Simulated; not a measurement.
## Li2TaNbO4 (built on the sites of a database entry of LiNbO2): phonon inputs changed

Wanted: the effect of changed and faulty phonon settings on Li2TaNbO4 (built on the sites of a database entry of LiNbO2).

Program: an electronic-structure code. Level of theory: DFT LDA, scalar-relativistic, plane waves, PAW. Results are calculated unless marked as measured.

Report form: the programs' logs are mostly left out.

The structure was built from a prototype and need not be the compound's stable phase.

### Step 1. Set-up

It takes space group P-6m2 (No. 187, hexagonal). Conventional cell: a = 2.866 Å, b = 2.866 Å, c = 10.248 Å, α = 90.00°, β = 90.00°, γ = 120.00°. Nearest to Li lie 6 O at 2.07 Å. Nearest to Nb lie 6 O at 2.11 Å. Ta has 6 O at 2.11 Å nearest. O has 3 Li at 2.07 Å and 3 Ta at 2.11 Å nearest. O has 3 Li at 2.07 Å and 3 Nb at 2.11 Å nearest. Farther neighbours and most contacts between anions are not listed.

### Step 2. Zone-centre response

The cell comes from relaxations at this level that are not shown. The zone centre comes first: it holds the modes that light can see, as far as symmetry allows. The response to a homogeneous field gives the Born charges and the dielectric tensor.

File input.yaml:

```yaml
crystal:
  lattice:
    - [2.8660296729, 2.8063e-06, 0.0]
    - [-1.4330172668, 2.4820531016, 0.0]
    - [0.0, 0.0, 10.2482946898]
  atoms:
    - { symbol: Li, position: [0.0, 0.0, -0.0004504352] }
    - { symbol: Li, position: [0.0, 0.0, 0.5004504352] }
    - { symbol: Nb, position: [0.3333333333, 0.6666666667, 0.75] }
    - { symbol: Ta, position: [0.6666666667, 0.3333333333, 0.25] }
    - { symbol: O, position: [0.3333333333, 0.6666666667, 0.1215667146] }
    - { symbol: O, position: [0.6666666667, 0.3333333333, 0.6223846146] }
    - { symbol: O, position: [0.3333333333, 0.6666666667, 0.3784332854] }
    - { symbol: O, position: [0.6666666667, 0.3333333333, 0.8776153854] }
kpoints:
  mp_grid: { grid: [9, 9, 4] }
hamiltonian:
  xc: lda
scf:
  occupations: { method: fixed }
output:
  eigenvalues: true
phonons:
  method: dfpt
  dielectric: true
  rigid_motions: translations
```

Command:

```console
dft run input.yaml --threads 8 --pin off --max-ram 14336MiB --backend cpu --events-out ev --progress --plain --runs-dir out
```

The job ended after 65 s (8 threads of Arm Neoverse V2, shared host; peak memory 1.3 GiB; 7.8 min of CPU time).

Numbers from this step:

```yaml
gap_on_the_k_mesh: 1.551 eV
volume_per_atom: 9.113 Å³
sum_rule_residual_before_enforcement: 1.18e-4 eV/Å²
miss_of_the_charge_sum_rule: 0.005005 e
estimated_error_of_the_dielectric_tensor: 0.04678
estimated_error_of_the_born_charges: 0.01597 e
point_group: -6m2
highest_optical_mode_at_the_zone_centre_no_lo_to_term: 710.5 cm⁻¹
lowest_optical_zone_centre_mode: 65.25 cm⁻¹
mean_high_frequency_dielectric_constant: 8.12
largest_born_charge_third_of_the_trace: 2.346 e
mean_static_dielectric_constant: 14.27
top_of_the_zone_centre_spectrum_with_the_field: 733.7 cm⁻¹
```

Without the LO-TO term. Patterns of degenerate modes are one choice out of their space. Modes at Γ, with each element's share of the kinetic energy:

```csv
mode,frequency (cm⁻¹),symmetry,Li %,Nb %,Ta %,O %
1,0.0,acoustic,4,26,51,18
2,0.0,acoustic,4,26,51,18
3,0.0,acoustic,4,26,51,18
4,65.2,E',0,47,33,19
5,65.2,E',0,47,33,19
6,129.9,A2'',0,48,34,18
7,225.0,E'',98,0,0,2
8,225.0,E'',98,0,0,2
9,232.1,E',94,3,2,0
10,232.1,E',94,3,2,0
11,424.6,A2'',92,1,0,7
12,431.2,E'',2,0,0,98
13,431.2,E'',2,0,0,98
14,436.9,E',1,0,13,86
15,436.9,E',1,0,13,86
16,437.4,E'',0,0,0,100
17,437.4,E'',0,0,0,100
18,469.6,E',0,23,0,77
19,469.6,E',0,23,0,77
20,503.9,A1',67,0,0,33
21,619.4,A2'',4,10,11,76
22,645.4,A1',0,0,0,100
23,691.3,A1',33,0,0,67
24,710.5,A2'',0,15,3,81
```

Displacements in mode 5 (65.2 cm⁻¹), the largest set to 1:
```
Li1 -0.01  0.23  0.00
Li2 -0.01  0.23  0.00
Nb3 -0.03  1.00  0.00
Ta4  0.02 -0.60  0.00
O5   0.02 -0.53  0.00
O6  -0.03  0.94  0.00
O7   0.02 -0.53  0.00
O8  -0.03  0.94  0.00
```

Displacements in mode 9 (232.1 cm⁻¹), the largest set to 1:
```
Li1  0.03  1.00  0.00
Li2  0.03  1.00  0.00
Nb3  0.00 -0.07  0.00
Ta4  0.00 -0.04  0.00
O5   0.00  0.02  0.00
O6   0.00 -0.02  0.00
O7   0.00  0.02  0.00
O8   0.00 -0.02  0.00
```

Before it was imposed, the acoustic sum rule was missed by 1.2e-4 eV/Å² and the charge sum rule by 0.0050 e. Small misses are needed for a sound result but don't prove that mesh and cutoff are converged. The lowest optical mode is real, 65.2 cm⁻¹.

The log warns of the k mesh: “the force constants stand on the 9×9×4 k-mesh, whose period is 11.98 times the interband length at k = (0.0000, 0.0000, 0.0000), direct gap 1.551 eV, under 14: take them and everything formed from them as unconverged”.

### Step 3. The dispersion

The mesh has a single point along some directions, so zone-edge points there are not solved. Linear response on a 3×3×1 q mesh gives force constants as far as a supercell of that size would, and the tensors from the zone-centre run are typed in so that the long-range dipole term is interpolated apart.

input.yaml, the sections that differ from step 2:

```yaml
phonons:
  method: dfpt
  qmesh: [3, 3, 1]
  temperatures: { t_max: 1000, t_step: 50 }
  qpath:
    path:
      - [[0.0, 0.0, 0.0], [0.5, 0.0, 0.0], [0.33333333, 0.33333333, 0.0], [0.0, 0.0, 0.0], [0.0, 0.0, 0.5], [0.5, 0.0, 0.5], [0.33333333, 0.33333333, 0.5], [0.0, 0.0, 0.5]]
      - [[0.5, 0.0, 0.5], [0.5, 0.0, 0.0]]
      - [[0.33333333, 0.33333333, 0.5], [0.33333333, 0.33333333, 0.0]]
    npoints: 10
  non_analytic_term:
    high_frequency_dielectric_tensor: [[10.2501, 0.0, 0.0], [0.0, 10.2501, 0.0], [0.0, 0.0, 3.8598]]
    born_effective_charges:
      - { species: Li, tensor: [[1.1122, 0.0, 0.0], [0.0, 1.1122, 0.0], [0.0, 0.0, 1.7065]] }
      - { species: Li, tensor: [[1.1122, 0.0, 0.0], [0.0, 1.1122, 0.0], [0.0, 0.0, 1.7065]] }
      - { species: Nb, tensor: [[2.4978, 0.0, 0.0], [0.0, 2.4978, 0.0], [0.0, 0.0, 1.4184]] }
      - { species: Ta, tensor: [[2.7662, 0.0, 0.0], [0.0, 2.7662, 0.0], [0.0, 0.0, 1.5051]] }
      - { species: O, tensor: [[-1.9367, 0.0, 0.0], [0.0, -1.9367, 0.0], [0.0, 0.0, -1.6094]] }
      - { species: O, tensor: [[-1.8075, 0.0, 0.0], [0.0, -1.8075, 0.0], [0.0, 0.0, -1.5589]] }
      - { species: O, tensor: [[-1.9367, 0.0, 0.0], [0.0, -1.9367, 0.0], [0.0, 0.0, -1.6094]] }
      - { species: O, tensor: [[-1.8075, 0.0, 0.0], [0.0, -1.8075, 0.0], [0.0, 0.0, -1.5589]] }
    source: "zone-centre run at this cell"
# crystal, kpoints, hamiltonian, scf, output: as in step 2
```

Run time: 3.5 min. Hardware: 8 threads; peak memory 2.2 GiB.

Numbers from this step:

* sum-rule residual before enforcement: 3.77e-5 eV/Å²
* lowest mode on the q mesh (acoustic modes at Γ apart): 65.25 cm⁻¹
* highest frequency at a solved wavevector (no LO-TO term at Γ): 710.5 cm⁻¹

Frequencies (cm⁻¹) solved at each irreducible wavevector; negative means imaginary. Frequencies by wavevector, by row:

```csv
q in reciprocal lattice units,star,mode 1,mode 2,mode 3,mode 4,mode 22,mode 23,mode 24
0 0 0,1,0,0,0,65.2,645.4,691.3,710.5
0 0.3333 0,6,153.9,168.5,199,217.3,544.6,600.5,610
0.3333 0.3333 0,2,196.7,250.4,254.1,256,511.8,541,549.7
```

Symmetry leaves 3 wavevectors to solve. The lowest mode among them, the acoustic zeros apart, lies at Γ and is real, 65.2 cm⁻¹.

### Step 4. Test: Raman by displacements

The change under test: Raman by displacements. Against the base run the input also has its own field response in place of the typed tensors and a cap on SCF iterations.

input.yaml, the sections that differ from step 3:

```yaml
scf:
  occupations: { method: fixed }
  max_iter: 80
phonons:
  method: fd
  dielectric: true
  rigid_motions: translations
  supercell: [1, 1, 1]
  raman: true
# crystal, kpoints, hamiltonian, output: as in step 3
```

It took 0.02 s on 8 threads; peak memory 0.03 GiB.

The input was rejected at the start.

The program's message: “Error: invalid value for `phonons.raman`: set with method: fd — Raman tensors are formed of the response to a field inside a basis, which finite displacements do not solve; remove raman or use method: …”

The fault put into the input: Raman tensors asked of finite displacements.

### Step 5. Test: coarser exchange-correlation grid

The change under test: coarser exchange-correlation grid. A coarse grid for exchange and correlation breaks translation symmetry slightly, which shows in the acoustic modes. Against the base run the input also has a 2×2×1 q mesh, its own field response in place of the typed tensors and a 10×10×4 k mesh.

input.yaml, the sections that differ from step 4:

```yaml
kpoints:
  mp_grid: { grid: [10, 10, 4] }
scf:
  occupations: { method: fixed }
phonons:
  method: dfpt
  dielectric: true
  rigid_motions: translations
  qmesh: [2, 2, 1]
  temperatures: { t_max: 1000, t_step: 50 }
  qpath:
    path:
      - [[0.0, 0.0, 0.0], [0.5, 0.0, 0.0], [0.33333333, 0.33333333, 0.0], [0.0, 0.0, 0.0], [0.0, 0.0, 0.5], [0.5, 0.0, 0.5], [0.33333333, 0.33333333, 0.5], [0.0, 0.0, 0.5]]
      - [[0.5, 0.0, 0.5], [0.5, 0.0, 0.0]]
      - [[0.33333333, 0.33333333, 0.5], [0.33333333, 0.33333333, 0.0]]
    npoints: 10
basis:
  xc_grid: 1
# crystal, hamiltonian, output: as in step 4
```

Wall time 3.1 min (8 threads); peak memory 2.4 GiB; 23 min of CPU time.

This step gave:

```yaml
sum_rule_residual_before_enforcement: 1.37e-4 eV/Å²
miss_of_the_charge_sum_rule: 0.006432 e
estimated_error_of_the_dielectric_tensor: 0.04716
estimated_error_of_the_born_charges: 0.01585 e
mean_high_frequency_dielectric_constant: 8.120
```

Frequencies (cm⁻¹) solved at each irreducible wavevector; negative means imaginary. Frequencies by wavevector, by row:

```csv
q in reciprocal lattice units,star,mode 1,mode 2,mode 3,mode 4,mode 22,mode 23,mode 24
0 0 0,1,0,0,0,65.2,645.4,691.2,710.5
0 -0.5 0,3,190.8,196,253.5,256.2,549.7,561.9,582.1
```

Without the LO-TO term. Patterns of degenerate modes are one choice out of their space. The modes at Γ (shares of kinetic energy by element, %):

```csv
mode,frequency (cm⁻¹),symmetry,Li %,Nb %,Ta %,O %
1,0.0,acoustic,4,26,51,18
2,0.0,acoustic,4,26,51,18
3,0.0,acoustic,4,26,51,18
4,65.2,E',0,47,33,19
5,65.2,E',0,47,33,19
6,129.9,A2'',0,48,34,18
7,225.0,E'',98,0,0,2
8,225.0,E'',98,0,0,2
9,232.1,E',94,3,2,0
10,232.1,E',94,3,2,0
11,424.6,A2'',92,1,0,7
12,431.2,E'',2,0,0,98
13,431.2,E'',2,0,0,98
14,436.9,E',1,0,13,86
15,436.9,E',1,0,13,86
16,437.4,E'',0,0,0,100
17,437.4,E'',0,0,0,100
18,469.6,E',0,23,0,77
19,469.6,E',0,23,0,77
20,503.9,A1',67,0,0,33
21,619.4,A2'',4,10,11,76
22,645.4,A1',0,0,0,100
23,691.2,A1',33,0,0,67
24,710.5,A2'',0,15,3,81
```

With coarser exchange-correlation grid the modes at Γ move by less than 0.1 cm⁻¹.

The log warns of the k mesh: “the force constants stand on the 10×10×4 k-mesh, whose period is 12.94 times the interband length at k = (0.0000, 0.0000, 0.0000), direct gap 1.551 eV, under 14: take them and everything formed from them as unconverged”.

### Step 6. Outcome

```yaml
highest_optical_mode_at_the_zone_centre_no_lo_to_term_base: 710 cm⁻¹
lowest_optical_zone_centre_mode_base: 65.2 cm⁻¹
highest_optical_mode_at_the_zone_centre_no_lo_to_term_coarser_exchange_correlation_grid: 710 cm⁻¹
lowest_optical_zone_centre_mode_coarser_exchange_correlation_grid: 65.2 cm⁻¹
```

What this shows: With Raman by displacements the run was refused at the start: Raman tensors asked of finite displacements. With coarser exchange-correlation grid the modes at Γ move by less than 0.1 cm⁻¹. With the field response the log warns that the k mesh is coarse for the force constants too, so the frequencies may not be converged. The q mesh is too sparse to interpolate, so only the solved wavevectors are given. The program warns that the interpolation holds no quadrupole term, so branches close to Γ can be off in this crystal. Spin-orbit coupling is left out, which can matter for the heavy elements here. The starting cell was built on a prototype and not taken from a measurement, so the phase need not exist. These are harmonic frequencies at zero temperature: anharmonic shifts, linewidths and thermal expansion are left out.

[Logs are printed without paths, hosts, clocks, repeated set-up lines and the standing remarks that a program may print on its own settings, such as how far it seeks lower states.]

[Hosts, paths, dates, database ids (printed as entryN), source tags and the programs' standing remarks are cut or masked in the printed files.]
